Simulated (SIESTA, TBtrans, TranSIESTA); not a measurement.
# Transport through 3 layers of Al in Ag(111), on the host's in-plane sites

A study of how the conductance of 3 layers of Al in Ag(111), on the host's in-plane sites changes with the level of theory. The current runs along the third cell vector; the first and last atoms are layers of the leads.

Method: PBE, numerical atomic orbitals (DZP), PseudoDojo norm-conserving files converted to PSML; other levels are named step by step, in the first sound run; inputs show where later runs differ, in SIESTA 5.4.2, TranSIESTA 5.4.2 and TBtrans 5.4.2.

## Step 1: The starting structure

The cell holds 15 atoms: 12 Ag and 3 Al. Cell: a = 2.934 Å, b = 2.934 Å, c = 35.383 Å, α = 90.0°, β = 90.0°, γ = 60.0°. Regions: left electrode layer, 3 atoms (3 Ag); scattering region, 9 atoms (6 Ag and 3 Al); right electrode layer, 3 atoms (3 Ag). The structure's axis is c.

Coordinates:

```xyz
15
Lattice="2.9345 0.0000 0.0000 1.4672 2.5413 0.0000 0.0000 0.0000 35.3835" Properties=species:S:1:pos:R:3 pbc="T T T"
Ag    0.0000    0.0000    1.1980
Ag    1.4672    0.8471    3.5940
Ag    2.9345    1.6942    5.9900
Ag    0.0000    0.0000    8.3860
Ag    1.4672    0.8471   10.7820
Ag    2.9345    1.6942   13.1780
Al    0.0000    0.0000   15.4813
Al    1.4672    0.8471   17.6917
Al    2.9345    1.6942   19.9022
Ag    0.0000    0.0000   22.2055
Ag    1.4672    0.8471   24.6015
Ag    2.9345    1.6942   26.9975
Ag    0.0000    0.0000   29.3935
Ag    1.4672    0.8471   31.7895
Ag    2.9345    1.6942   34.1855
```

## Step 2: One principal layer of the lead

First the electrode alone: a periodic run of one principal layer, saved for the self-energies. Its Fermi level is the reference for all that follows.

The input, ELEC.fdf:

```
SystemLabel ELEC
NumberOfAtoms 3
NumberOfSpecies 2
%block ChemicalSpeciesLabel
  1 47 Ag
  2 13 Al
%endblock ChemicalSpeciesLabel
LatticeConstant 1.0 Ang
%block LatticeVectors
  2.934493 0.000000 0.000000
  1.467247 2.541346 0.000000
  0.000000 0.000000 7.188011
%endblock LatticeVectors
AtomicCoordinatesFormat Ang
%block AtomicCoordinatesAndAtomicSpecies
  0.000000 0.000000 1.198002 1
  1.467247 0.847115 3.594005 1
  2.934493 1.694230 5.990009 1
%endblock AtomicCoordinatesAndAtomicSpecies
XC.Functional GGA
XC.Authors PBE
PAO.BasisSize DZP
PAO.EnergyShift 0.01 Ry
PAO.SplitNorm 0.15
Mesh.Cutoff 300 Ry
ElectronicTemperature 300 K
Spin non-polarized
MaxSCFIterations 200
SCF.MustConverge true
SCF.DM.Tolerance 0.0001
SCF.H.Tolerance 0.001 eV
SCF.Mixer.Method Pulay
SCF.Mixer.Weight 0.05
SCF.Mixer.History 10
WriteMullikenPop 1
%block kgrid.MonkhorstPack
  10 0 0 0.0
  0 10 0 0.0
  0 0 14 0.0
%endblock kgrid.MonkhorstPack
Diag.ParallelOverK true
TS.HS.Save true
TS.DE.Save true
```

The run is started by

```sh
$ OMP_NUM_THREADS=1 mpirun -n 4 siesta ELEC.fdf > dzp.lead.out
```

Output:

```text
[set-up: chosen lines alone; mixer, timer, moment and ruler lines and repeats of a warning are left out throughout]
                           *  WELCOME TO SIESTA  *
reinit: Reading from file ELEC.fdf
reinit: System Label: ELEC
Semicore shell(s) with  8 electrons included in the valence for Ag
%block PAO.Basis                 # Define Basis set
# WARNING: This information might be incomplete!
Ag                    5                    # Species label, number of l-shells
 n=4   0   1                         # n, l, Nzeta
   2.481
   1.000
 n=5   0   2                         # n, l, Nzeta
   6.899      5.057
   1.000      1.000
 n=4   1   1                         # n, l, Nzeta
   2.799
   1.000
 n=5   1   1                         # n, l, Nzeta
   6.899
   1.000
 n=4   2   2                         # n, l, Nzeta
   4.369      2.859
   1.000      1.000
Al                    2                    # Species label, number of l-shells
 n=3   0   2                         # n, l, Nzeta
   6.130      4.449
   1.000      1.000
 n=3   1   2 P   1                   # n, l, Nzeta, Polarization, NzetaPol
   7.969      5.883
   1.000      1.000
%endblock PAO.Basis
siesta: System type = bulk
initatomlists: Number of atoms, orbitals, and projectors:      3    57    54
redata: Spin configuration                          = none
redata: Mesh Cutoff                                 =   300.0000 Ry
redata: Max. number of SCF Iter                     =      200
Total number of electrons:    57.000000
siesta: k-grid: Number of k-points = 760
Attempting to read DM from file... Failed...
InitMesh: MESH = 30 x 30 x 80 = 72000
InitMesh: Mesh cutoff (required, used) =   300.000   342.345 Ry
[...]
iscf     Eharris(eV)        E_KS(eV)     FreeEng(eV)     dDmax    Ef(eV) dHmax(eV)
   scf:    1   -12609.992095   -12638.371466   -12638.375308  1.349223 -0.303037 13.182233
   scf:    2   -12645.039118   -12641.787698   -12641.791225  0.179071 -0.604562 11.370322
   scf:    3   -12655.484517   -12651.381116   -12651.382944  0.856052 -1.965038  0.532763
   scf:    4   -12651.155062   -12651.314077   -12651.316139  0.082569 -2.120808  0.960460
   scf:    5   -12651.437263   -12651.393599   -12651.395409  0.107363 -2.164997  0.157018
   scf:    6   -12651.392949   -12651.394383   -12651.396178  0.011278 -2.122913  0.090804
   scf:    7   -12651.394932   -12651.394672   -12651.396470  0.001655 -2.125541  0.065088
   scf:    8   -12651.394975   -12651.394832   -12651.396634  0.001727 -2.126657  0.045880
   scf:    9   -12651.395044   -12651.394978   -12651.396785  0.002716 -2.131169  0.002835
mix: Pulay -- inversion failed, > SVD [rank/size] 3 / 8
   scf:   10   -12651.394978   -12651.394978   -12651.396786  0.000058 -2.131390  0.001565
   scf:   11   -12651.394978   -12651.394978   -12651.396786  0.000017 -2.131394  0.001403
   scf:   12   -12651.394978   -12651.394978   -12651.396786  0.000023 -2.131377  0.001294
   scf:   13   -12651.394978   -12651.394978   -12651.396786  0.000130 -2.131423  0.000028
   scf:   14   -12651.394978   -12651.394978   -12651.396786  0.000000 -2.131423  0.000027
SCF Convergence by DM+H criterion
max |DM_out - DM_in|         :     0.0000003098
max |H_out - H_in|      (eV) :     0.0000267197
SCF cycle converged after 14 iterations
[...]
siesta: E_KS(eV) =           -12651.3950
[...]
Max    0.001372    constrained
[...]
siesta: Final energy (eV):
siesta:  Band Struct. =   -1807.171453
siesta:       Kinetic =    4323.185322
siesta:       Hartree =    2980.725958
siesta:         Edftu =       0.000000
siesta:       Eso     =       0.000000
siesta:    Ext. field =       0.000000
siesta:         Exch. =   -1786.315010
siesta:         Corr. =    -103.403201
siesta:     Bulk bias =       0.000000
siesta:   Exch.-corr. =   -1889.718211
siesta:  Ion-electron =  -10510.199583
siesta:       Ion-ion =   -7555.388464
siesta:       Ekinion =       0.000000
siesta: D3 dispersion =       0.000000
siesta:         Total =  -12651.394978
siesta:         Fermi =      -2.131423
[...]
WARNING: BASIS_ENTHALPY and BASIS_HARRIS_ENTHALPY files are deprecated. They will be removed in future releases.
[...]
Mulliken Atomic Populations:
Atom #   charge [q] valence [e]  Species
     1     0.000044   18.999956  Ag
     2    -0.000089   19.000089  Ag
     3     0.000044   18.999956  Ag
--------------------
 Total    -0.000000
[...]
Job completed
Job completed
```

Run time: 13 s. Hardware: 4 MPI ranks of Arm Neoverse V1, shared host; peak memory 0.68 GiB.

This step gave:

* free energy: -12651.3968 eV
* Fermi energy: -2.131 eV
* orbitals: 57
* largest coupling past the next principal layer: 0 eV

SIESTA lists orbital radii in bohr. The longest on the lead's atoms, 6.90 bohr, is 3.65 Å, so two such orbitals overlap up to 7.30 Å; the nearest atoms of layers two apart are 9.73 Å apart. The projectors of the pseudopotentials let the Hamiltonian reach a little farther than the overlap.

The open system couples each principal layer to its neighbours alone. The stored Hamiltonian has no element past the next layer.

## Step 3: The junction at zero bias, case PBE, DZP

This step: PBE, numerical atomic orbitals (DZP), PseudoDojo norm-conserving files converted to PSML; open system by non-equilibrium Green functions (TranSIESTA 5.4.2).

Now the junction itself. A periodic cycle gives a start, then the density is found from Green functions with open boundaries, summed on a complex contour that starts below the deepest valence shell.

The input, DEV.fdf:

```
SystemLabel DEV
NumberOfAtoms 15
NumberOfSpecies 2
%block ChemicalSpeciesLabel
  1 47 Ag
  2 13 Al
%endblock ChemicalSpeciesLabel
LatticeConstant 1.0 Ang
%block LatticeVectors
  2.934493 0.000000 0.000000
  1.467247 2.541346 0.000000
  0.000000 0.000000 35.383494
%endblock LatticeVectors
AtomicCoordinatesFormat Ang
%block AtomicCoordinatesAndAtomicSpecies
  0.000000 0.000000 1.198002 1
  1.467247 0.847115 3.594005 1
  2.934493 1.694230 5.990009 1
  0.000000 0.000000 8.386013 1
  1.467247 0.847115 10.782016 1
  2.934493 1.694230 13.178020 1
  0.000000 0.000000 15.481263 2
  1.467247 0.847115 17.691747 2
  2.934493 1.694230 19.902230 2
  0.000000 0.000000 22.205474 1
  1.467247 0.847115 24.601478 1
  2.934493 1.694230 26.997481 1
  0.000000 0.000000 29.393485 1
  1.467247 0.847115 31.789488 1
  2.934493 1.694230 34.185492 1
%endblock AtomicCoordinatesAndAtomicSpecies
XC.Functional GGA
XC.Authors PBE
PAO.BasisSize DZP
PAO.EnergyShift 0.01 Ry
PAO.SplitNorm 0.15
Mesh.Cutoff 300 Ry
ElectronicTemperature 300 K
Spin non-polarized
MaxSCFIterations 200
SCF.MustConverge true
SCF.DM.Tolerance 0.002
SCF.H.Tolerance 0.03 eV
TS.SCF.DM.Tolerance 0.0001
TS.SCF.H.Tolerance 2.205e-04 Ry
SCF.Mixer.Method Pulay
SCF.Mixer.Weight 0.05
SCF.Mixer.History 10
WriteMullikenPop 1
%block kgrid.MonkhorstPack
  10 0 0 0.0
  0 10 0 0.0
  0 0 2 0.0
%endblock kgrid.MonkhorstPack
%block TS.Elecs
  Left
  Right
%endblock TS.Elecs
%block TS.Elec.Left
  HS ELEC.TSHS
  DM-init bulk
  chemical-potential Left
  semi-inf-direction -A3
  electrode-position 1
  bulk true
  Eta 0.0001 eV
  Out-of-core true
  tbt.Out-of-core false
%endblock TS.Elec.Left
%block TS.Elec.Right
  HS ELEC.TSHS
  DM-init bulk
  chemical-potential Right
  semi-inf-direction +A3
  electrode-position end -1
  bulk true
  Eta 0.0001 eV
  Out-of-core true
  tbt.Out-of-core false
%endblock TS.Elec.Right
%block TS.ChemPots
  Left
  Right
%endblock TS.ChemPots
%block TS.ChemPot.Left
  mu V/2
  contour.eq
    begin
      C-Left
      T-Left
    end
%endblock TS.ChemPot.Left
%block TS.Contour.C-Left
  part circle
  from -110.0 eV + V/2 to -10 kT + V/2
  points 40
  method g-legendre
%endblock TS.Contour.C-Left
%block TS.Contour.T-Left
  part tail
  from prev to inf
  points 10
  method g-fermi
%endblock TS.Contour.T-Left
%block TS.ChemPot.Right
  mu -V/2
  contour.eq
    begin
      C-Right
      T-Right
    end
%endblock TS.ChemPot.Right
%block TS.Contour.C-Right
  part circle
  from -110.0 eV - V/2 to -10 kT - V/2
  points 40
  method g-legendre
%endblock TS.Contour.C-Right
%block TS.Contour.T-Right
  part tail
  from prev to inf
  points 10
  method g-fermi
%endblock TS.Contour.T-Right
TS.Elecs.Neglect.Principal true
TS.Contours.Eq.Pole 2.5 eV
%block TS.Contours.nEq
  neq
%endblock TS.Contours.nEq
%block TS.Contour.nEq.neq
  part line
  from -|V|/2 - 5 kT to |V|/2 + 5 kT
  delta 0.02 eV
  method mid-rule
%endblock TS.Contour.nEq.neq
Diag.ParallelOverK true
SaveElectrostaticPotential true
DM.UseSaveDM true
SolutionMethod transiesta
TS.Voltage 0 eV
TS.SCF.dQ.Converge false
TS.Contours.nEq.Eta 0.005 eV
```

The run is started by

```sh
$ OMP_NUM_THREADS=1 mpirun -n 4 siesta DEV.fdf > dzp.scf0.out
```

Output:

```text
[set-up: chosen lines alone; mixer, timer, moment and ruler lines and repeats of a warning are left out throughout]
                           *  WELCOME TO SIESTA  *
reinit: Reading from file DEV.fdf
reinit: System Label: DEV
Semicore shell(s) with  8 electrons included in the valence for Ag
# WARNING: This information might be incomplete!
siesta: System type = bulk
initatomlists: Number of atoms, orbitals, and projectors:     15   267   270
redata: Spin configuration                          = none
redata: Mesh Cutoff                                 =   300.0000 Ry
redata: Max. number of SCF Iter                     =      200
Total number of electrons:   237.000000
siesta: k-grid: Number of k-points = 116
Electrode: Left has very few k-points in the semi-infinite direction, at least 20 is recommended.
ts: Voltage                                         =    0.0000 Volts
ts: Electronic temperature                          =  300.000000 K
ts: Solution method                                 =    BTD
ts:           >> Electrodes <<
ts: >> Left
ts:   Semi-infinite direction for electrode         = negative wrt. E3
ts:   Chemical shift                                =    0.000000 eV
ts:   Electronic temperature                        =  300.000000 K
ts:   Bulk H, S in electrode region                 =    T
ts: >> Right
ts:   Semi-infinite direction for electrode         = positive wrt. E3
ts:   Chemical shift                                =    0.000000 eV
ts:   Electronic temperature                        =  300.000000 K
ts:   Bulk H, S in electrode region                 =    T
ts:            >> Residual contour <<
ts:    Number of poles                              =   16
ts:          >> Equilibrium contour <<
 Left principal cell is perfect!
 Right principal cell is perfect!
Attempting to read DM, EDM from TSDE file... Failed...
Attempting to read DM from file... Failed...
transiesta: Initialization run using siesta
InitMesh: MESH = 30 x 30 x 384 = 345600
InitMesh: Mesh cutoff (required, used) =   300.000   325.509 Ry
[...]
iscf     Eharris(eV)        E_KS(eV)     FreeEng(eV)     dDmax    Ef(eV) dHmax(eV)
   scf:    1   -48838.584831   -50152.311167   -50152.324722  1.304375 -1.202809413.468658
   scf:    2    -3638.317418   -36566.300063   -36566.320473  8.749373  9.153251**********
   scf:    3   -52629.783045   -50657.919310   -50657.927539  8.904137 -0.838153166.830809
   scf:    4   -50794.704883   -50761.174343   -50761.186634  0.136622 -0.910459 38.158143
   scf:    5   -50771.987949   -50766.946874   -50766.958881  0.101535 -1.074794 43.173604
   scf:    6   -50798.956324   -50785.047220   -50785.058021  0.355134 -2.148789 32.398721
   scf:    7   -50777.347099   -50789.987241   -50789.997053  0.307822 -3.067819 36.744524
   scf:    8   -50795.692535   -50794.597652   -50794.608921  0.031686 -3.016523  3.680764
   scf:    9   -50791.949182   -50793.938061   -50793.948826  0.013072 -3.011759 16.122658
   scf:   10   -50793.867497   -50793.940896   -50793.951453  0.024242 -3.153339 14.698841
   scf:   11   -50794.845177   -50794.760816   -50794.770239  0.031555 -3.154582  1.094676
   scf:   12   -50794.532724   -50794.679381   -50794.688964  0.010180 -3.157971  5.079524
   scf:   13   -50794.791196   -50794.749096   -50794.758554  0.001865 -3.169167  2.131338
   scf:   14   -50794.595122   -50794.722017   -50794.731659  0.001711 -3.189252  3.676325
   scf:   15   -50792.347134   -50793.826319   -50793.838341  0.014650 -3.258092 17.102373
   scf:   16   -50795.070728   -50794.692348   -50794.702063  0.007151 -3.228570  4.627187
   scf:   17   -50794.763507   -50794.765846   -50794.775262  0.004109 -3.206290  0.381909
   scf:   18   -50794.512583   -50794.682673   -50794.692476  0.004618 -3.207737  4.952981
   scf:   19   -50794.781900   -50794.769306   -50794.778758  0.017181 -3.242800  0.367515
   scf:   20   -50794.729724   -50794.758103   -50794.767583  0.001609 -3.240345  2.143428
   scf:   21   -50794.775521   -50794.768796   -50794.778314  0.000881 -3.248071  0.980488
   scf:   22   -50794.768764   -50794.771203   -50794.780792  0.001653 -3.258770  0.315160
   scf:   23   -50794.771626   -50794.771550   -50794.781128  0.001145 -3.261506  0.027292
SCF Convergence by DM+H criterion
max |DM_out - DM_in|         :     0.0011445852
max |H_out - H_in|      (eV) :     0.0272924786
SCF cycle converged after 23 iterations
[...]
*  WELCOME TO TRANSIESTA  *
[...]
transiesta: Initializing bulk DM in electrodes.
[...]
transiesta: Charge distribution, target =    237.00000
Total charge                  [Q]  :    236.99929
Device                        [D]  :    122.72542
Left                          [E1] :    56.72443
Left                 / device [C1] :     0.27472
Right                         [E2] :    56.72443
Right                / device [C2] :     0.27472
Other                         [O]  :      0.27557
Excess charge                [dQ]  : -7.07940E-04
ts-q:         D        E1        C1        E2        C2         dQ
[... further lines left out ...]
ts-q:   122.772    56.724     0.234    56.724     0.314  0.448E-01
ts-scf:    4   -59115.961774   -59120.363176   -59120.363176  0.065415 -3.261506  6.626280
ts-q:   122.730    56.724     0.279    56.724     0.277  0.112E-01
ts-scf:    5   -59120.664769   -59120.717395   -59120.717395  0.023556 -3.261506  0.815747
ts-q:   122.726    56.724     0.271    56.724     0.268 -0.107E-01
ts-scf:    6   -59120.074517   -59120.407425   -59120.407425  0.004773 -3.261506  0.246670
ts-q:   122.727    56.724     0.272    56.724     0.275 -0.235E-02
ts-scf:    7   -59120.708517   -59120.555640   -59120.555640  0.003377 -3.261506  0.197202
ts-q:   122.726    56.724     0.274    56.724     0.277  0.140E-02
ts-scf:    8   -59120.729905   -59120.641446   -59120.641446  0.001169 -3.261506  0.191019
ts-q:   122.724    56.724     0.274    56.724     0.272 -0.557E-02
ts-scf:    9   -59120.457472   -59120.552519   -59120.552519  0.002473 -3.261506  0.162064
ts-q:   122.725    56.724     0.274    56.724     0.274 -0.387E-02
ts-scf:   10   -59120.608444   -59120.579981   -59120.579981  0.000912 -3.261506  0.053388
ts-q:   122.727    56.724     0.282    56.724     0.283  0.153E-01
ts-scf:   11   -59121.198267   -59120.883138   -59120.883138  0.004559 -3.261506  0.607334
ts-q:   122.725    56.724     0.275    56.724     0.275 -0.119E-02
ts-scf:   12   -59120.354655   -59120.626451   -59120.626451  0.003884 -3.261506  0.026428
ts-q:   122.724    56.724     0.273    56.724     0.273 -0.567E-02
ts-scf:   13   -59120.491210   -59120.560478   -59120.560478  0.001090 -3.261506  0.081266
ts-q:   122.725    56.724     0.274    56.724     0.274 -0.223E-02
ts-scf:   14   -59120.665307   -59120.611718   -59120.611718  0.000797 -3.261506  0.002195
ts-q:   122.725    56.724     0.274    56.724     0.274 -0.231E-02
ts-scf:   15   -59120.608982   -59120.610378   -59120.610378  0.000021 -3.261506  0.000490
SCF Convergence by DM+H criterion
max |DM_out - DM_in|         :     0.0000214189
max |H_out - H_in|      (eV) :     0.0004901828
     Q(TS) - Q(dev)          :    -0.0023097107
SCF cycle converged after 15 iterations
[...]
siesta: E_KS(eV) =           -50794.6376
[...]
Max    0.573882    constrained
[...]
Max    0.573882    constrained
[...]
transiesta: Charge distribution, target =    237.00000
Total charge                  [Q]  :    236.99769
Device                        [D]  :    122.72453
Left                          [E1] :    56.72443
Left                 / device [C1] :     0.27437
Right                         [E2] :    56.72443
Right                / device [C2] :     0.27436
Other                         [O]  :      0.27557
Excess charge                [dQ]  : -2.30971E-03
[...]
siesta: Final energy (eV):
siesta:  Band Struct. =   -7573.484785
siesta:       Kinetic =   17356.880696
siesta:       Hartree =   57726.312399
siesta:         Edftu =       0.000000
siesta:       Eso     =       0.000000
siesta:    Ext. field =       0.000000
siesta:         Exch. =   -7220.054458
siesta:         Corr. =    -426.629499
siesta:     Bulk bias =       0.000000
siesta:   Exch.-corr. =   -7646.683957
siesta:  Ion-electron = -133968.821812
siesta:       Ion-ion =   15737.675061
siesta:       Ekinion =       0.000000
siesta: D3 dispersion =       0.000000
siesta:         Total =  -50794.637612
ts:         E-dN  =       0.000000
ts:     Band Stru =   -3829.095210
ts:       Kinetic =    8713.282989
ts:      Ion-elec = -133651.196871
ts:         Total =  -59120.610378
siesta:         Fermi =      -3.261506
siesta: Atomic forces (eV/Ang):
siesta:      1   -0.000000   -0.000000   -0.000778
siesta:      2   -0.000000    0.000001   -0.003717
siesta:      3   -0.000002   -0.000000    0.052454
siesta:      4   -0.000001   -0.000001    0.053526
siesta:      5   -0.000004   -0.000001   -0.004957
siesta:      6    0.000002    0.000004    0.312975
siesta:      7   -0.000008   -0.000006   -0.573861
siesta:      8   -0.000002   -0.000000    0.000053
siesta:      9    0.000009    0.000004    0.573882
siesta:     10   -0.000002    0.000000   -0.313057
siesta:     11    0.000002    0.000003    0.004943
siesta:     12    0.000002    0.000002   -0.053590
siesta:     13    0.000003    0.000001   -0.052408
siesta:     14   -0.000002    0.000000    0.003743
siesta:     15   -0.000001   -0.000001    0.000790
siesta: ----------------------------------------
siesta:    Tot   -0.000004    0.000005   -0.000001
[...]
WARNING: BASIS_ENTHALPY and BASIS_HARRIS_ENTHALPY files are deprecated. They will be removed in future releases.
[...]
Mulliken Atomic Populations:
Atom #   charge [q] valence [e]  Species
     1     0.000044   18.999956  Ag
     2    -0.000063   19.000063  Ag
     3     0.000617   18.999383  Ag
     4     0.001331   18.998669  Ag
     5    -0.018478   19.018478  Ag
     6     0.171704   18.828296  Ag
     7    -0.200040    3.200040  Al
     8     0.092072    2.907928  Al
     9    -0.200034    3.200034  Al
    10     0.171704   18.828296  Ag
    11    -0.018483   19.018483  Ag
    12     0.001332   18.998668  Ag
    13     0.000621   18.999379  Ag
    14    -0.000062   19.000062  Ag
    15     0.000044   18.999956  Ag
--------------------
 Total     0.002310
[...]
Job completed
Job completed
```

Wall time 2.9 min (4 MPI ranks); peak memory 1 GiB.

This step gave:

* orbitals: 267
* excess charge of the open region: -0.00231 e

The open region is not held to a fixed charge; it ends 0.0023 electron under neutrality, which is small.

(Continued in part 2 of 3.)

[Logs are printed without paths, hosts, clocks, repeated set-up lines and the standing remarks that a program may print on its own settings, such as how far it seeks lower states.]

[Hosts, paths, dates, database ids (printed as entryN), source tags and the programs' standing remarks are cut or masked in the printed files.]

[The hand estimate by Mott's formula is printed only where it lies within 25 % of the full integral.]
